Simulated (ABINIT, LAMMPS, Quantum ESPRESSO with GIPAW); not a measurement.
# Si16F4N20: from melt to NMR spectrum, part 2 of 3

LAMMPS, ABINIT and Quantum ESPRESSO with GIPAW; PBE.

So far: Melt and quench; Relaxation by DFT.

## Step 3: Electric field gradients

Nuclei with spin above ½ feel the field gradient, which sets the width and offset of their lines. It is a ground-state property, so one SCF run gives it.

This step: DFT, PBE, plane-wave PAW (JTH 2.0), scalar-relativistic, field gradients, on the relaxed atoms.

run.abi reads:

```
acell 3*1.0 Angstrom
rprim
  7.69134900 -0.00718754 -0.17671285
  -0.01453188 7.60909091 0.48748184
  -0.17675185 0.48665454 7.65763043
natom 40
ntypat 3
znucl 14 9 7
typat 1 1 1 1 1 1 1 1 1 1 1 1 1 1 1 1 2 2 2 2 3 3 3 3 3 3 3 3 3 3 3 3 3 3 3 3 3 3 3 3
xred
  0.04411234 0.79147072 0.29151576
  0.18329261 0.82317297 0.91777766
[... 32 atom lines left out ...]
  0.61369559 0.29555674 0.94313871
  0.62096104 0.88710473 0.80322156
  0.74146082 0.61717054 0.97944674
  0.04846369 0.03246207 0.25665540
  0.77038966 0.40036456 0.61620454
  0.86038381 0.35808180 0.27182362
pseudos "Si_PBE_JTH.xml, F_PBE_JTH.xml, N_PBE_JTH.xml"
ecut 22
pawecutdg 44
pawovlp -1
kptopt 2
ngkpt 2 2 2
nshiftk 1
shiftk 0.5 0.5 0.5
nsym 1
chkprim 0
nband 96
occopt 1
nstep 60
tolvrs 1d-12
optforces 0
optstress 0
prtwf 0
prtden 0
prteig 0
prtebands 0
prtgsr 0
nucefg 2
quadmom 0.0 0.0 0.02044
```

Launch:

```
$ mpirun -np 4 abinit run.abi > log
```

Log:

```text
[... echo of the input and SCF cycles left out ...]
Electric Field Gradient Calculation
[...]
atom :    1   typat :    1
[...]
Nuclear quad. mom. (barns) :    0.0000   Cq (MHz) :    0.0000   eta :    0.0000
[...]
atom :    2   typat :    1
[...]
Nuclear quad. mom. (barns) :    0.0000   Cq (MHz) :    0.0000   eta :    0.0000
[...]
atom :    3   typat :    1
[...]
Nuclear quad. mom. (barns) :    0.0000   Cq (MHz) :    0.0000   eta :    0.0000
[...]
atom :    4   typat :    1
[...]
Nuclear quad. mom. (barns) :    0.0000   Cq (MHz) :    0.0000   eta :    0.0000
[...]
atom :    5   typat :    1
[...]
Nuclear quad. mom. (barns) :    0.0000   Cq (MHz) :    0.0000   eta :    0.0000
[...]
atom :    6   typat :    1
[...]
Nuclear quad. mom. (barns) :    0.0000   Cq (MHz) :    0.0000   eta :    0.0000
[...]
atom :    7   typat :    1
[...]
Nuclear quad. mom. (barns) :    0.0000   Cq (MHz) :    0.0000   eta :    0.0000
[...]
atom :    8   typat :    1
[...]
Nuclear quad. mom. (barns) :    0.0000   Cq (MHz) :    0.0000   eta :    0.0000
[...]
atom :    9   typat :    1
[...]
Nuclear quad. mom. (barns) :    0.0000   Cq (MHz) :    0.0000   eta :    0.0000
[...]
atom :   10   typat :    1
[...]
Nuclear quad. mom. (barns) :    0.0000   Cq (MHz) :    0.0000   eta :    0.0000
[...]
atom :   36   typat :    3
[...]
Nuclear quad. mom. (barns) :    0.0204   Cq (MHz) :   -1.5775   eta :    0.5501
[...]
atom :   37   typat :    3
[...]
Nuclear quad. mom. (barns) :    0.0204   Cq (MHz) :   -1.6871   eta :    0.3664
[...]
atom :   38   typat :    3
[...]
Nuclear quad. mom. (barns) :    0.0204   Cq (MHz) :   -2.4279   eta :    0.1447
[...]
atom :   39   typat :    3
[...]
Nuclear quad. mom. (barns) :    0.0204   Cq (MHz) :   -2.2719   eta :    0.0656
[...]
atom :   40   typat :    3
[...]
Nuclear quad. mom. (barns) :    0.0204   Cq (MHz) :   -2.3158   eta :    0.3209
[...]
```

Hardware: 4 MPI ranks of Arm Neoverse N1, shared host.

The largest coupling is 2.8 MHz, on N23 (N on 3 (SiSiSi)).

## Step 4: Ground state in pw.x

gipaw.x reads the ground state of pw.x, so the SCF is repeated there with files that carry the core reconstruction and a tight threshold. One k-point at (¼, ¼, ¼) stands for the zone, which converges faster than Γ at the same cost.

A patched development version of Quantum ESPRESSO. The PAW files were made with ld1.x from the pslibrary 1.0.0 recipes, with GIPAW reconstruction switched on.

scf.in reads:

```
&control
  calculation = 'scf'
  prefix = 'x'
  outdir = './tmp/'
  pseudo_dir = './'
/
&system
  ibrav = 0
  nat = 40
  ntyp = 3
  ecutwfc = 50
  ecutrho = 340
  nbnd = 96
  nosym = .true.
/
&electrons
  conv_thr = 1.0d-09
  mixing_beta = 0.7
  electron_maxstep = 100
/
ATOMIC_SPECIES
  Si 28.085 Si.pbe-n-kjpaw_psl.1.0.0-gipaw.UPF
  F 18.998 F.pbe-n-kjpaw_psl.1.0.0-gipaw.UPF
  N 14.007 N.pbe-n-kjpaw_psl.1.0.0-gipaw.UPF
CELL_PARAMETERS angstrom
  7.69134900 -0.00718754 -0.17671285
  -0.01453188 7.60909091 0.48748184
  -0.17675185 0.48665454 7.65763043
ATOMIC_POSITIONS crystal
  Si 0.04411234 0.79147072 0.29151576
  Si 0.18329261 0.82317297 0.91777766
  Si 0.53739096 0.67465245 0.87584211
  Si 0.80145077 0.39943636 0.04420921
  Si 0.35410994 0.73295316 0.55756015
  Si 0.95289426 0.16573850 0.40275891
  Si 0.51062228 0.10769190 0.04221368
  Si 0.78855987 0.85086651 0.96166153
  Si 0.69425330 0.88796043 0.34526642
  Si 0.26221333 0.59585997 0.18814084
  Si 0.60087676 1.01160245 0.60294132
  Si 0.76956124 0.50200264 0.39900162
  Si 0.97515085 0.36053968 0.71688565
  Si 0.06991773 0.10898996 0.02870285
  Si 0.56839509 0.36527274 0.71699925
  Si 0.26463203 0.09880149 0.69257105
  F 0.25381151 0.38548401 0.21297912
  F 0.45482678 0.15510892 0.22994979
  F 0.06938041 0.55240608 0.70092796
  F 0.56226700 0.52062934 0.34025262
  N 0.77991738 0.04330551 0.47706485
  N 0.51199381 0.86759324 0.46493078
  N 0.08460294 0.22229620 0.59219927
  N 0.24601649 0.86920774 0.68931687
  N 0.37128392 0.69306302 0.01158927
  N 0.07519909 0.70120054 0.09746812
  N 0.22625342 0.67414955 0.38790871
  N 0.67072436 0.94841004 0.12128311
  N 0.46372572 0.19075149 0.62807924
  N 0.45798829 0.56365659 0.70285105
  N 0.97941986 0.95731068 0.90101288
  N 0.28534657 0.07573208 0.94081935
  N 0.97648511 0.31046409 0.94475145
  N 0.84571635 0.71554851 0.37200699
  N 0.61369559 0.29555674 0.94313871
  N 0.62096104 0.88710473 0.80322156
  N 0.74146082 0.61717054 0.97944674
  N 0.04846369 0.03246207 0.25665540
  N 0.77038966 0.40036456 0.61620454
  N 0.86038381 0.35808180 0.27182362
K_POINTS crystal
  1
  0.25 0.25 0.25 1
```

Launch:

```
$ mpirun -np 8 pw.x -in scf.in > scf.out
```

Log:

```text
[banner, memory and clock lines left out]
bravais-lattice index     =            0
     lattice parameter (alat)  =      14.5384  a.u.
     unit-cell volume          =    3010.3999 (a.u.)^3
     number of atoms/cell      =           40
     number of atomic types    =            3
     number of electrons       =       192.00
     number of Kohn-Sham states=           96
     kinetic-energy cutoff     =      50.0000  Ry
     charge density cutoff     =     340.0000  Ry
     scf convergence threshold =      1.0E-09
     mixing beta               =       0.7000
     number of iterations used =            8  plain     mixing
     Exchange-correlation= SLA-PW-PBX-PBC
                           (   1   4   3   4   0   0   0)
[...]
Si                4.00    28.08500     Si( 1.00)
     F                 7.00    18.99800     F ( 1.00)
     N                 5.00    14.00700     N ( 1.00)

     No symmetry found
[...]
number of k points=     1
[...]
Dense  grid:   318751 G-vectors     FFT dimensions: (  90,  90,  90)

     Smooth grid:   143779 G-vectors     FFT dimensions: (  72,  72,  72)

     Check: negative core charge=   -0.000004

     Initial potential from superposition of free atoms

     starting charge     191.9909, renormalised to     192.0000
     Starting wfcs are  160 randomized atomic wfcs

     Self-consistent Calculation

     iteration #  1     ecut=    50.00 Ry     beta= 0.70
     Davidson diagonalization with overlap
     ethr =  1.00E-02,  avg # of iterations =  2.0

     total energy              =   -1547.57135564 Ry
     estimated scf accuracy    <      10.93623247 Ry

     iteration #  2     ecut=    50.00 Ry     beta= 0.70
     Davidson diagonalization with overlap
     ethr =  5.70E-03,  avg # of iterations =  3.0

     total energy              =   -1551.19220740 Ry
     estimated scf accuracy    <       6.26369987 Ry

     iteration #  3     ecut=    50.00 Ry     beta= 0.70
     Davidson diagonalization with overlap
     ethr =  3.26E-03,  avg # of iterations =  2.0

     total energy              =   -1552.06607064 Ry
     estimated scf accuracy    <       0.12686565 Ry

     iteration #  4     ecut=    50.00 Ry     beta= 0.70
     Davidson diagonalization with overlap
     ethr =  6.61E-05,  avg # of iterations =  5.0

     total energy              =   -1552.14852164 Ry
     estimated scf accuracy    <       0.08501854 Ry

     iteration #  5     ecut=    50.00 Ry     beta= 0.70
     Davidson diagonalization with overlap
     ethr =  4.43E-05,  avg # of iterations =  2.0

     total energy              =   -1552.14738938 Ry
     estimated scf accuracy    <       0.03019232 Ry

     iteration #  6     ecut=    50.00 Ry     beta= 0.70
     Davidson diagonalization with overlap
     ethr =  1.57E-05,  avg # of iterations =  2.0

     total energy              =   -1552.14726943 Ry
     estimated scf accuracy    <       0.00559670 Ry

[...]
total energy              =   -1552.14903829 Ry
[...]
iteration # 14     ecut=    50.00 Ry     beta= 0.70
     Davidson diagonalization with overlap
     ethr =  4.69E-12,  avg # of iterations =  4.0

     total energy              =   -1552.14903829 Ry
     estimated scf accuracy    <          2.0E-09 Ry

     iteration # 15     ecut=    50.00 Ry     beta= 0.70
     Davidson diagonalization with overlap
     ethr =  1.06E-12,  avg # of iterations =  3.0

     total energy              =   -1552.14903829 Ry
     estimated scf accuracy    <          1.0E-09 Ry

     iteration # 16     ecut=    50.00 Ry     beta= 0.70
     Davidson diagonalization with overlap
     ethr =  5.41E-13,  avg # of iterations =  2.0

     End of self-consistent calculation
     [one-electron energies left out]

!    total energy              =   -1552.14903829 Ry
     total all-electron energy =    -12273.309615 Ry
     estimated scf accuracy    <          3.3E-10 Ry

     The total energy is the sum of the following terms:
     one-electron contribution =    -175.65674824 Ry
     hartree contribution      =     209.39148526 Ry
     xc contribution           =    -256.42946025 Ry
     ewald contribution        =    -556.36264231 Ry
     one-center paw contrib.   =    -773.09167276 Ry

     convergence has been achieved in  16 iterations
[...]
```

The job ended after 78 s (8 MPI ranks; peak memory 1.9 GiB).

[end of part 2 of 3]

[Banner, clock, file and message-heading lines were taken out of the pw.x and gipaw.x logs.]

[Logs are printed without paths, hosts, clocks, repeated set-up lines and the standing remarks that a program may print on its own settings, such as how far it seeks lower states.]

[Hosts, paths, dates, database ids (printed as entryN), source tags and the programs' standing remarks are cut or masked in the printed files.]

[Where a shifted k mesh is named, it is that of the shielding runs; field gradients and relaxations by the unnamed code can have run on the unshifted mesh.]

[This study's Quantum ESPRESSO runs used a patched development version (8.0dev).]
